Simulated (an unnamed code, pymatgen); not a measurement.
# From a powder pattern to the unit cell

A single-phase powder gives the lines below with Cu Kα (mean) X-rays, λ = 1.54184 Å. It contains Ru, S and Mg. Its calculated density is 3.35 g/cm³.

The pattern is calculated, not measured: kinematic powder X-ray diffraction, neutral independent atoms without anomalous dispersion, Lorentz-polarisation factor of an unpolarised beam without monochromator (pymatgen; isotropic B of 0.63 Å² (Ru), 0.86 Å² (S) and 0.75 Å² (Mg)). Listed are lines of intensity 2 or more between 10° and 150°, the first 20.

```csv
2θ (°),d (Å),I
18.995,4.6721,16.6
26.989,3.3037,100.0
33.213,2.6975,66.2
38.539,2.3361,67.0
43.303,2.0894,9.0
47.679,1.9074,36.8
55.641,1.6518,41.2
59.341,1.5574,4.4
62.905,1.4775,14.7
66.358,1.4087,22.9
69.722,1.3487,12.7
76.251,1.2487,15.8
82.602,1.1680,5.5
85.739,1.1332,2.3
88.862,1.1012,8.0
91.983,1.0719,8.2
95.109,1.0447,15.6
101.418,0.9961,4.3
107.870,0.9537,13.1
114.568,0.9163,12.6
```

**Task.** Index the lines, give the cell and say what the absences tell of the space group.

Take 1/d² = (2 sin θ/λ)² for each line. The values are whole multiples N of one number, 0.045811 Å⁻², so the metric is cubic with N = h² + k² + l².

| 2θ (°) | 1/d² (Å⁻²) | N | hkl | a = d√N (Å) |
| --- | --- | --- | --- | --- |
| 18.995 | 0.04581 | 1 | 100 | 4.6721 |
| 26.989 | 0.09162 | 2 | 110 | 4.6721 |
| 33.213 | 0.13743 | 3 | 111 | 4.6721 |
| 38.539 | 0.18325 | 4 | 200 | 4.6721 |
| 43.303 | 0.22906 | 5 | 210 | 4.6721 |
| 47.679 | 0.27487 | 6 | 211 | 4.6721 |
| 55.641 | 0.36649 | 8 | 220 | 4.6721 |
| 59.341 | 0.41230 | 9 | 221, 300 | 4.6721 |
| 62.905 | 0.45812 | 10 | 310 | 4.6721 |
| 66.358 | 0.50392 | 11 | 311 | 4.6721 |
| 69.722 | 0.54973 | 12 | 222 | 4.6722 |
| 76.251 | 0.64135 | 14 | 321 | 4.6721 |
| 82.602 | 0.73297 | 16 | 400 | 4.6721 |
| 85.739 | 0.77879 | 17 | 322, 410 | 4.6721 |
| 88.862 | 0.82459 | 18 | 411, 330 | 4.6721 |
| 91.983 | 0.87041 | 19 | 331 | 4.6721 |
| 95.109 | 0.91622 | 20 | 420 | 4.6721 |
| 101.418 | 1.00785 | 22 | 332 | 4.6721 |
| 107.870 | 1.09946 | 24 | 422 | 4.6721 |
| 114.568 | 1.19109 | 26 | 431, 510 | 4.6721 |

Cell: a = 4.6721 Å; volume 102.0 Å³.

In the true structure no condition holds for general hkl: the lattice is primitive. The space group sets no further condition on zones or rows. Absences alone leave P23, Pm-3, P432, P-43m and Pm-3m; intensities must choose among them.

The cell's mass is ρV/1.6605 = 206 u, which 1 × Mg3RuS (206.05 u each) matches.

The pattern was computed from this structure, Mg₃RuS, Pm-3m (no. 221):

| site | atom | x | y | z |
| --- | --- | --- | --- | --- |
| 1a | Ru | 0 | 0 | 0 |
| 1b | S | 1/2 | 1/2 | 1/2 |
| 3c | Mg | 1/2 | 1/2 | 0 |

The structure is made up (other elements in a known structure type) and was relaxed with DFT (PBE) in that symmetry; it need not be stable.

Measured cost of the runs behind these results (Mg3RuS), all on 4 threads of Arm Neoverse V1, shared host:

| program | run | level | atoms | k-mesh | cutoff | wall time |
| --- | --- | --- | --- | --- | --- | --- |
| pymatgen | X-ray powder pattern | – | – | – | – | 1.4 s |
| unnamed code | cell relaxation | PBE | 5 | 6×6×6 | 420 eV | 6.8 s |

[Logs are printed without paths, hosts, clocks, repeated set-up lines and the standing remarks that a program may print on its own settings, such as how far it seeks lower states.]

[A formula made up here can match a known compound.]
